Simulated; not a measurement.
## The stack of 1T-ZrS2 under 1T-PdSSe, shifted by two thirds of the diagonal between two gates

How do the bands of the stack of 1T-ZrS2 under 1T-PdSSe, shifted by two thirds of the diagonal follow a displacement field between two gates?

Calculated with an electronic-structure code; plane-wave DFT, PBE-D3(BJ), built-in PAW.

## Step 1: Starting point

The cell holds 6 atoms: 3 S, 1 Zr, 1 Se and 1 Pd. Its edges and angles: a = 3.660 Å, b = 3.660 Å, c = 26.486 Å, α = 90.0°, β = 90.0°, γ = 120.0°. Regions: layer 1: 1T-ZrS2, 3 atoms (2 S and 1 Zr); layer 2: 1T-PdSSe, 3 atoms (1 Se, 1 Pd and 1 S). Vacuum lies along c.

## Step 2: Relaxation

The starting cell is a guess, so the in-plane lattice and the atoms are relaxed first, with the slab cut off from its images along the normal. The program lengthens the vector along the normal by itself, so c and the volume that it reports differ from the typed ones.

The input, input.yaml:

```yaml
crystal:
  lattice:
    - [3.66, 0.0, 0.0]
    - [-1.83, 3.1696529779, 0.0]
    - [0.0, 0.0, 26.485681296]
  atoms:
    - { symbol: S, position: [0.6666666667, 0.3333333333, 0.3398062485] }
    - { symbol: Zr, position: [0.0, 0.0, 0.3992875225] }
    - { symbol: S, position: [0.3333333333, 0.6666666667, 0.4587687964] }
    - { symbol: Se, position: [0.3333333333, 0.6666666667, 0.5739253584] }
    - { symbol: Pd, position: [0.6666666667, 0.3333333333, 0.6229984283] }
    - { symbol: S, position: [0.0, 0.0, 0.6601937515] }
  periodic: [true, true, false]
kpoints:
  mp_grid: { grid: [12, 12, 1] }
hamiltonian:
  xc: pbe
  dispersion: d3bj
scf:
  occupations: { method: fermi_dirac, width: 0.05 }
  convergence: { dr2_threshold: 1.0e-09 }
relax:
  f_tol: 0.004
  max_steps: 90
  cell: {}
output:
  write_potential: true
  write_density: true
  volumetric_format: npy
```

The run is started by

```sh
$ dft run input.yaml --threads 4 --pin off --max-ram 6144MiB --backend cpu --events-out ev --progress --plain --runs-dir out
```

Numbers of over 12 decimals in the logs are rounded to 6 here.

Output:

```text
Warning: crystal.periodic: the lattice vector that does not repeat stood 0.000° off the slab's normal, 26.486 Å along it as the deck builds it. The run solves the slab on a vector along the normal, 40.771 Å long, with every atom where it was (on the deck's vector they left 18.00 Å outside them, and the widest stretch free of ions among them is 3.05 Å). A fractional position that the run reports is one of the run's ce [...]
Warning: relax.cell: scf.convergence.dr2_threshold = 1e-9 eV is looser than the 1.75582135932e-10 eV advised for a relaxation that steers and ends on the stress (1e-10 eV for each atom of the cell: 6, times the square of relax.cell.stress_2d_tol = 0.05 N/m over 18.5 Å (the atoms' height at the walk's start and 5 Å past either face), 2.705e-2 GPa, over a crystal's default 0.05). What an SCF threshold leaves in a stress goes as its square root, and in the free energy as the threshold itself, and one threshold admits the most on a small cell: [figures from the program's tests cut] Set scf.convergence.dr2_threshold to 1.75582135932e-10 eV or tighter. [rest of the remark cut]
crystal.periodic: the lattice vector that does not repeat stood 0.000° off the slab's normal, 26.486 Å along it as the deck builds it. The run solves the slab on a vector along the normal, 40.771 Å long, with every atom where it was (on the deck's vector they left 18.00 Å outside them, and the widest stretch free of ions among them is 3.05 Å). A fractional position that the run reports is one of the run's cell, which [...]
Engine: dft, aarch64-unknown-linux-gnu
Pseudopotentials: kind: paw
Pseudopotential: S, paw, valence charge 6, recommended cutoff 420 eV (normal), S.paw
Pseudopotential: Zr, paw, valence charge 12, recommended cutoff 420 eV (normal), Zr.paw
Pseudopotential: Se, paw, valence charge 16, recommended cutoff 420 eV (normal), Se.paw
Pseudopotential: Pd, paw, valence charge 18, recommended cutoff 420 eV (normal), Pd.paw
Functional definition: PBE
  parameter kappa = 0.804
  parameter beta = 0.066725
  exchange = pbe_x(kappa = kappa, mu = beta*pi^2/3)
  correlation = pbe_c(beta = beta)
Crystal: 6 atoms, lattice volume = 472.986 Å³
Basis set: ecut = 420 eV, 9161 PW (Γ), exchange–correlation on 50×50×576 points (8 copies of the dense FFT grid, shifted against one another)
Bands: 39, of which v1, the nominal top of the filled ones, is band 32 counted from 1 (31 counted from 0)
Symmetry: 6 space group operations
Space group: P3m1 (ITA 156), of the structure as read, at distance tolerance 7.8e-5 Å
k-points: 19 of 144 (time reversal used)
Non-local potential: S, projectors of the file, l = 0: 2, l = 1: 2, l = 2: 2
Non-local potential: Zr, projectors of the file, l = 0: 3, l = 1: 2, l = 2: 2, l = 3: 2
Non-local potential: Se, projectors of the file, l = 0: 2, l = 1: 2, l = 2: 3, l = 3: 1
Non-local potential: Pd, projectors of the file, l = 0: 2, l = 1: 2, l = 2: 2, l = 3: 1
PAW form: soft (Blöchl's): semilocal exchange-correlation on the pseudo side does not see the compensation charge
PAW one-centre angular grid: S, 110 points (default); XC on 64 Gauss nodes
PAW one-centre angular grid: Zr, 590 points (default); XC on 64 Gauss nodes
PAW one-centre angular grid: Se, 590 points (default); XC on 64 Gauss nodes
PAW one-centre angular grid: Pd, 590 points (default); XC on 64 Gauss nodes
Initial density: superposition of atomic densities (neutral atoms: chi_scale 0, normalization atom), corrected by the library's trained network
Initial wavefunctions: pseudopotential atomic-orbital guess
Functional: x = pbe(κ = 0.804, μ = 0.219515), c = pbe(β = 0.066725)
SCF iter   1: F=—  HF=-19338.633818 eV  |F-HF|=—  |Δ(HF+E_count)|=         —  Δρ=2.16e-3  dr2=4.76e-1  ethr=1.77e-3  ⟨swp⟩=16.8  Hψ=5249  notcnv=0
preconditioner: auto → Resta (q_TF=auto, 1.955 Å⁻¹)  ε∞=2.8  [insulator: Δε(μ)=0.510 eV  Ē_g=7.785 eV  σ=0.050 eV  W_gap=0.99  n_scr=24 (ndim 8)  ℏωp=10.5 eV  f_vac=0.708  D(μ)=0.05/eV (n_scr^D=0)  ε∞_Penn≈2.8  vacuum switching on, ρ_ref=4.4e-3 e/Å³]
SCF iter   2: F=—  HF=-19338.860416 eV  |F-HF|=—  |Δ(HF+E_count)|=   2.27e-1  Δρ=9.47e-3  dr2=1.47e1  ethr=7.43e-4  ⟨swp⟩=4.1  Hψ=1344  notcnv=0  defer=14  recentre
preconditioner: auto → LDOS  [metal: Δε(μ)=0.119 eV  Ē_g=7.347 eV  σ=0.050 eV  W_gap=0.49  n_scr=24 (ndim 8)  ℏωp=10.5 eV  f_vac=0.708  D(μ)=2.93/eV (n_scr^D=12)  β→1.0]
SCF iter   3: F=—  HF=-19338.622165 eV  |F-HF|=—  |Δ(HF+E_count)|=   2.38e-1  Δρ=1.69e-3  dr2=3.22e-1  ethr=7.43e-4  ⟨swp⟩=3.4  Hψ=1194  notcnv=0  defer=8
SCF iter   4: F=—  HF=-19338.608419 eV  |F-HF|=—  |Δ(HF+E_count)|=   1.37e-2  Δρ=1.33e-3  dr2=1.74e-1  ethr=5.03e-4  ⟨swp⟩=1.9  Hψ=921  notcnv=0  defer=9
SCF iter   5: F=—  HF=-19338.596153 eV  |F-HF|=—  |Δ(HF+E_count)|=   1.23e-2  Δρ=5.47e-4  dr2=2.59e-3  ethr=2.72e-4  ⟨swp⟩=2.3  Hψ=941  notcnv=0  defer=11
SCF iter   6: F=—  HF=-19338.597446 eV  |F-HF|=—  |Δ(HF+E_count)|=   1.29e-3  Δρ=4.85e-4  dr2=2.92e-2  ethr=4.05e-6  ⟨swp⟩=3.1  Hψ=1604  notcnv=0  defer=12
SCF iter   7: F=—  HF=-19338.596787 eV  |F-HF|=—  |Δ(HF+E_count)|=   6.59e-4  Δρ=3.14e-4  dr2=1.32e-2  ethr=4.05e-6  ⟨swp⟩=2.6  Hψ=1085  notcnv=0  defer=12
SCF iter   8: F=—  HF=-19338.596609 eV  |F-HF|=—  |Δ(HF+E_count)|=   1.78e-4  Δρ=2.31e-4  dr2=7.92e-3  ethr=4.05e-6  ⟨swp⟩=1.5  Hψ=855  notcnv=0  defer=12
SCF iter   9: F=—  HF=-19338.596256 eV  |F-HF|=—  |Δ(HF+E_count)|=   3.53e-4  Δρ=7.73e-5  dr2=2.85e-4  ethr=4.05e-6  ⟨swp⟩=1.8  Hψ=799  notcnv=0  defer=12
SCF iter  10: F=—  HF=-19338.596254 eV  |F-HF|=—  |Δ(HF+E_count)|=   2.01e-6  Δρ=5.79e-5  dr2=2.41e-4  ethr=4.46e-7  ⟨swp⟩=2.4  Hψ=1027  notcnv=0  defer=12
SCF iter  11: F=—  HF=-19338.596249 eV  |F-HF|=—  |Δ(HF+E_count)|=   4.44e-6  Δρ=4.68e-5  dr2=2.86e-4  ethr=3.76e-7  ⟨swp⟩=1.1  Hψ=726  notcnv=0  defer=12
SCF iter  12: F=—  HF=-19338.596243 eV  |F-HF|=—  |Δ(HF+E_count)|=   6.05e-6  Δρ=1.95e-5  dr2=5.59e-5  ethr=3.76e-7  ⟨swp⟩=1.2  Hψ=745  notcnv=0  defer=12
SCF iter  13: F=—  HF=-19338.596150 eV  |F-HF|=—  |Δ(HF+E_count)|=   9.36e-5  Δρ=4.89e-6  dr2=8.76e-7  ethr=8.73e-8  ⟨swp⟩=1.8  Hψ=801  notcnv=0  defer=12
SCF iter  14: F=—  HF=-19338.596312 eV  |F-HF|=—  |Δ(HF+E_count)|=   1.62e-4  Δρ=4.90e-6  dr2=2.52e-7  ethr=1.37e-9  ⟨swp⟩=2.7  Hψ=1358  notcnv=0  defer=12
SCF iter  15: F=—  HF=-19338.596312 eV  |F-HF|=—  |Δ(HF+E_count)|=   3.84e-8  Δρ=5.67e-6  dr2=5.22e-7  ethr=3.94e-10  ⟨swp⟩=3.0  Hψ=1606  notcnv=0  defer=12
SCF iter  16: F=—  HF=-19338.596312 eV  |F-HF|=—  |Δ(HF+E_count)|=   8.63e-8  Δρ=1.74e-6  dr2=5.04e-8  ethr=3.94e-10  ⟨swp⟩=2.7  Hψ=1210  notcnv=0  defer=12
[...]
SCF iter   5: F=—  HF=-19338.992914 eV  |F-HF|=—  |Δ(HF+E_count)|=   1.65e-4  Δρ=2.97e-4  dr2=6.36e-4  ethr=4.07e-6  ⟨swp⟩=3.0  Hψ=1524  notcnv=0  defer=19
SCF iter   6: F=—  HF=-19338.992837 eV  |F-HF|=—  |Δ(HF+E_count)|=   7.69e-5  Δρ=7.58e-5  dr2=2.69e-5  ethr=9.94e-7  ⟨swp⟩=2.6  Hψ=1077  notcnv=0  defer=19
SCF iter   7: F=—  HF=-19338.992809 eV  |F-HF|=—  |Δ(HF+E_count)|=   2.81e-5  Δρ=3.76e-5  dr2=2.43e-5  ethr=4.21e-8  ⟨swp⟩=3.2  Hψ=1643  notcnv=0  defer=19
SCF iter   8: F=—  HF=-19338.992804 eV  |F-HF|=—  |Δ(HF+E_count)|=   5.17e-6  Δρ=7.98e-6  dr2=1.13e-6  ethr=3.80e-8  ⟨swp⟩=2.1  Hψ=902  notcnv=0  defer=19
SCF iter   9: F=—  HF=-19338.992968 eV  |F-HF|=—  |Δ(HF+E_count)|=   1.64e-4  Δρ=4.34e-6  dr2=5.62e-7  ethr=1.76e-9  ⟨swp⟩=3.7  Hψ=1653  notcnv=0  defer=19
SCF iter  10: F=—  HF=-19338.992968 eV  |F-HF|=—  |Δ(HF+E_count)|=   8.43e-9  Δρ=2.01e-6  dr2=1.06e-7  ethr=8.78e-10  ⟨swp⟩=2.0  Hψ=907  notcnv=0  defer=19
SCF iter  11: F=—  HF=-19338.992968 eV  |F-HF|=—  |Δ(HF+E_count)|=   1.60e-9  Δρ=8.42e-7  dr2=3.56e-8  ethr=1.65e-10  ⟨swp⟩=2.5  Hψ=1074  notcnv=0  defer=19
SCF iter  12: F=—  HF=-19338.992968 eV  |F-HF|=—  |Δ(HF+E_count)|=   1.98e-9  Δρ=4.71e-7  dr2=3.34e-9  ethr=5.57e-11  ⟨swp⟩=2.3  Hψ=1064  notcnv=0  defer=19
SCF iter  13: F=-19338.992968 eV  HF=-19338.992968 eV  |F-HF|=5.97e-10  |Δ(HF+E_count)|=   1.08e-9  Δρ=2.10e-7  dr2=2.76e-10  ethr=1.56e-12  ⟨swp⟩=11.3  Hψ=5488  notcnv=0
SCF 3 converged in 13 iterations: F = -19338.992968 eV  dr2 = 2.76e-10
relax step   3: F+E_penalty+E_count = -19338.99296818 eV  Δ(F+E_penalty+E_count) = -7.347e-2 eV  max|allowed force component| = 6.254e-2 eV/Å  Δτ_max = 0.1927 Å  P = -0.113 N/m  Ω = 463.309 Å³  energy of the carried Pulay correction = +3.552e-4 eV  fix = [c, alpha, beta]  reactions: c -0.000 N/m  (13 SCF iters, accepted)
[...]
relax step   4: F+E_penalty+E_count = -19338.99304296 eV  Δ(F+E_penalty+E_count) = -7.478e-5 eV  max|allowed force component| = 5.710e-2 eV/Å  Δτ_max = 0.0751 Å  P = +0.066 N/m  Ω = 463.637 Å³  energy of the carried Pulay correction = +3.431e-4 eV  fix = [c, alpha, beta]  reactions: c +0.000 N/m  (13 SCF iters, accepted)
[...]
relax step   5: F+E_penalty+E_count = -19338.99445954 eV  Δ(F+E_penalty+E_count) = -1.417e-3 eV  max|allowed force component| = 4.226e-3 eV/Å  Δτ_max = 0.0330 Å  P = +0.012 N/m  Ω = 462.844 Å³  energy of the carried Pulay correction = +3.725e-4 eV  fix = [c, alpha, beta]  reactions: c +0.000 N/m  (12 SCF iters, accepted)
[...]
relax step   6: F+E_penalty+E_count = -19338.99447734 eV  Δ(F+E_penalty+E_count) = -1.780e-5 eV  max|allowed force component| = 2.345e-3 eV/Å  Δτ_max = 0.0060 Å  P = +0.001 N/m  Ω = 462.939 Å³  energy of the carried Pulay correction = +3.690e-4 eV  fix = [c, alpha, beta]  reactions: c +0.000 N/m  (9 SCF iters, accepted)
Initial wavefunctions: pseudopotential atomic-orbital guess (no wavefunctions were taken with the density)
iter 1 solved again at ethr=4.15e-7 eV; its pass at ethr=3.10e-3 eV (dr2=2.66e-4 eV) is discarded
SCF iter   1: F=—  HF=-19338.993851 eV  |F-HF|=—  |Δ(HF+E_count)|=         —  Δρ=1.41e-5  dr2=1.61e-7  ethr=4.15e-7  ⟨swp⟩=5.2  Hψ=8146  notcnv=0
eigensolver tolerance schedule: the retry pair's looser diagonalisation over-reported the residual by 1650.09 of it (diagonalisation noise at 0.28 of the residual, at the tolerance the schedule requests for it); recorded, not acted on — ethr = c·dr2/N_el stays at c = 1.0e-1
SCF iter   2: F=—  HF=-19338.994114 eV  |F-HF|=—  |Δ(HF+E_count)|=   2.63e-4  Δρ=4.00e-6  dr2=1.29e-7  ethr=2.51e-10  ⟨swp⟩=4.9  Hψ=2499  notcnv=0
SCF iter   3: F=—  HF=-19338.994114 eV  |F-HF|=—  |Δ(HF+E_count)|=   3.00e-8  Δρ=2.06e-6  dr2=8.57e-8  ethr=2.01e-10  ⟨swp⟩=2.8  Hψ=1450  notcnv=0
SCF iter   4: F=—  HF=-19338.994114 eV  |F-HF|=—  |Δ(HF+E_count)|=   7.77e-9  Δρ=7.52e-7  dr2=3.73e-9  ethr=1.34e-10  ⟨swp⟩=2.8  Hψ=1146  notcnv=0
SCF iter   5: F=-19338.994114 eV  HF=-19338.994114 eV  |F-HF|=6.91e-11  |Δ(HF+E_count)|=  1.56e-10  Δρ=2.26e-7  dr2=4.10e-10  ethr=1.56e-12  ⟨swp⟩=13.9  Hψ=6972  notcnv=0
SCF 7 converged in 5 iterations: F = -19338.994114 eV  dr2 = 4.10e-10
relax step   7: F+E_penalty+E_count = -19338.99411441 eV  Δ(F+E_penalty+E_count) = +3.629e-4 eV  max|allowed force component| = 2.346e-3 eV/Å  Δτ_max = 0.0000 Å  P = +0.001 N/m  Ω = 462.939 Å³  fix = [c, alpha, beta]  reactions: c +0.000 N/m  stress off target by 1.25e-3 N/m on what of the cell is left free  SCF on the basis re-selected at this cell (its energy is not comparable with the rows above)  (5 SCF iters)
basis re-selected at this cell: Δ(F+E_penalty+E_count) = +3.629e-4 eV, ΔP = +0.001 N/m vs the last step (what re-selecting the basis moved, of the pressure what is left beyond the Pulay correction that the steps carried, after the strain that the cell walked since its last selection, with what the two solves' SCF thresholds leave and, on support functions, any second-order correction that the steps lacked; it is no m [...]
SCF converged after 5 iterations
Free energy (F): -19338.994114 eV
Harris-Foulkes:  -19338.994114 eV  (|F-HF|=6.91e-11)
Internal energy: -19338.992509 eV  (E = F + TS)
E sigma→0 (E₀):  -19338.993312 eV
Entropy (-TS):   -0.001606 eV (-0.268 meV/atom)
Fermi energy:    -5.792070 eV
--- Per-component energies (eV) ---
  E_band       = -1783.969297
  E_kinetic    = 1282.784159
  E_local      = -227934.180823  (includes V_loc(G=0)·N_el)
  E_nonlocal   = -216.329639
  E_hartree    = 113025.195310
  E_xc         = -726.232975
  E_vxc        = -763.369216  (∫ρ·V_xc dr)
  E_paw        = -10414.644644  (= ΣΔE_a)
  E_vpaw       = -203.262662  (= ΣTr[D̂ρ^β])
  E_aug_tail   = -0.000328  (compensation charges beyond the density's cutoff)
  E_ewald      = 105646.221498
  E_disp       = -1.805067  (pairwise vdW)
  E_smearing   = -0.001606  (= −TS)
  E_closure    = -0.000000  (closes the sum)
  Σ components = -19338.994114   (vs F -19338.994114, Δ=0.00e0)
--- Forces (eV/Å), atoms counted from 1 ---
  atom   1  S      0.00000000     0.00000000    -0.00034490
  atom   2  Zr     0.00000000    -0.00000000     0.00063639
  atom   3  S      0.00000000    -0.00000000    -0.00073573
  atom   4  Se     0.00000000     0.00000000     0.00211728
  atom   5  Pd     0.00000000    -0.00000000    -0.00234546
  atom   6  S     -0.00000000     0.00000000     0.00067386
  max |Σ_I F_I| component: 1.44e-6 eV/Å
--- 2D stress c σ (N/m, compression-positive) ---
        0.001252       0.000000      -0.000000
        0.000000       0.001252       0.000000
       -0.000000       0.000000       0.000000
  P = ½ c Tr σ = 0.0013 N/m
--- Band table (eV; the first three rows and the last of 19) ---
  k-point 0: bands = [... 28 lower, -6.6510, -6.4323, -6.0018, -6.0018, -4.9488, -4.9488, -4.0583, -3.6229, ... 3 higher]
  k-point 1: bands = [... 28 lower, -6.8585, -6.3334, -6.1210, -6.0262, -4.8844, -4.6953, -4.0265, -3.9428, ... 3 higher]
  k-point 2: bands = [... 28 lower, -7.2296, -6.4065, -6.1563, -6.0841, -4.9706, -4.7646, -4.2050, -3.8690, ... 3 higher]
  k-point 18: bands = [... 28 lower, -8.3055, -8.1452, -7.2968, -7.1653, -4.9150, -4.4800, -4.1332, -3.4841, ... 3 higher]
  the weakly bound empty levels are not read free of the cell's end (no_gap_told)
--- Relaxed structure (6 steps of the walk, 6 accepted, 1 SCFs on fresh bases) ---
  F+E_penalty+E_count = -19338.99411441 eV   max|allowed force component| = 2.346e-3 eV/Å   (the final SCF, on the basis selected at the relaxed cell)
  cell:  # Å, volume = 462.9386 Å³
    - [3.620919, -2.8925888926661187e-18, 0]
    - [-1.810459, 3.135808, 0]
    - [0, 0, 40.771363]
  atoms:
    - { symbol: S, position: [0.666667, 0.333333, 0.219174] }
    - { symbol: Zr, position: [0, 0, 0.255276] }
    - { symbol: S, position: [0.333333, 0.666667, 0.291324] }
    - { symbol: Se, position: [0.333333, 0.666667, 0.374298] }
    - { symbol: Pd, position: [0.666667, 0.333333, 0.407365] }
    - { symbol: S, position: [0, 0, 0.437124] }
```

The job ended after 85 s (4 threads of Arm Neoverse V2, shared host; peak memory 0.97 GiB; 5.5 min of CPU time).

Step by step:

| step | energy less that of the first step (eV) | largest force component (eV/Å) | volume (Å³) |
| --- | --- | --- | --- |
| 1 | 0.0000 | 1.8758 | 472.99 |
| 2 | -0.3232 | 0.7559 | 469.96 |
| 3 | -0.3967 | 0.0625 | 463.31 |
| 4 | -0.3967 | 0.0571 | 463.64 |
| 5 | -0.3981 | 0.0042 | 462.84 |
| 6 | -0.3982 | 0.0023 | 462.94 |
| 7* | -0.3978 | 0.0023 | 462.94 |

Relaxation steps marked * repeat the geometry before them on a plane-wave basis chosen anew for their cell, so energy and pressure can jump there.

The run keeps the 6 symmetry operations that it works with, so distortions that break them were not tested.

```
cell as run  before  after  change
      a (Å)   3.660  3.621  -1.1 %
      b (Å)   3.660  3.621  -1.1 %
```

The atoms that moved most (Å, along periodic axes as changes of fractional coordinates times the final cell, across vacuum about the mean position):

```
atom     dx     dy      dz  length
  S6  0.000  0.000   0.336   0.336
  S3  0.000  0.000  -0.273   0.273
 Zr2  0.000  0.000  -0.167   0.167
 Pd5  0.000  0.000   0.108   0.108
  S1  0.000  0.000  -0.064   0.064
 Se4  0.000  0.000   0.060   0.060
```

The relaxed structure:

```xyz
6
Lattice="3.6209 0.0000 0.0000 -1.8105 3.1358 0.0000 0.0000 0.0000 40.7714" Properties=species:S:1:pos:R:3
S     1.8105    1.0453    8.9360
Zr    0.0000    0.0000   10.4079
S     0.0000    2.0905   11.8777
Se    0.0000    2.0905   15.2606
Pd    1.8105    1.0453   16.6088
S     0.0000    0.0000   17.8221
```

This step gave:

- energy at zero smearing: -19338.9933 eV

The lattice constant a goes from 3.660 to 3.621 Å.

[end of part 1 of 3]

[Logs are printed without paths, hosts, clocks, repeated set-up lines and the standing remarks that a program may print on its own settings, such as how far it seeks lower states.]

[Hosts, paths, dates, database ids (printed as entryN), source tags and the programs' standing remarks are cut or masked in the printed files.]

[Maps of the electrostatic potential energy from the program leave out the sawtooth potential of an applied field or a dipole correction, so their vacuum need not be flat; planar profiles and work functions include it.]
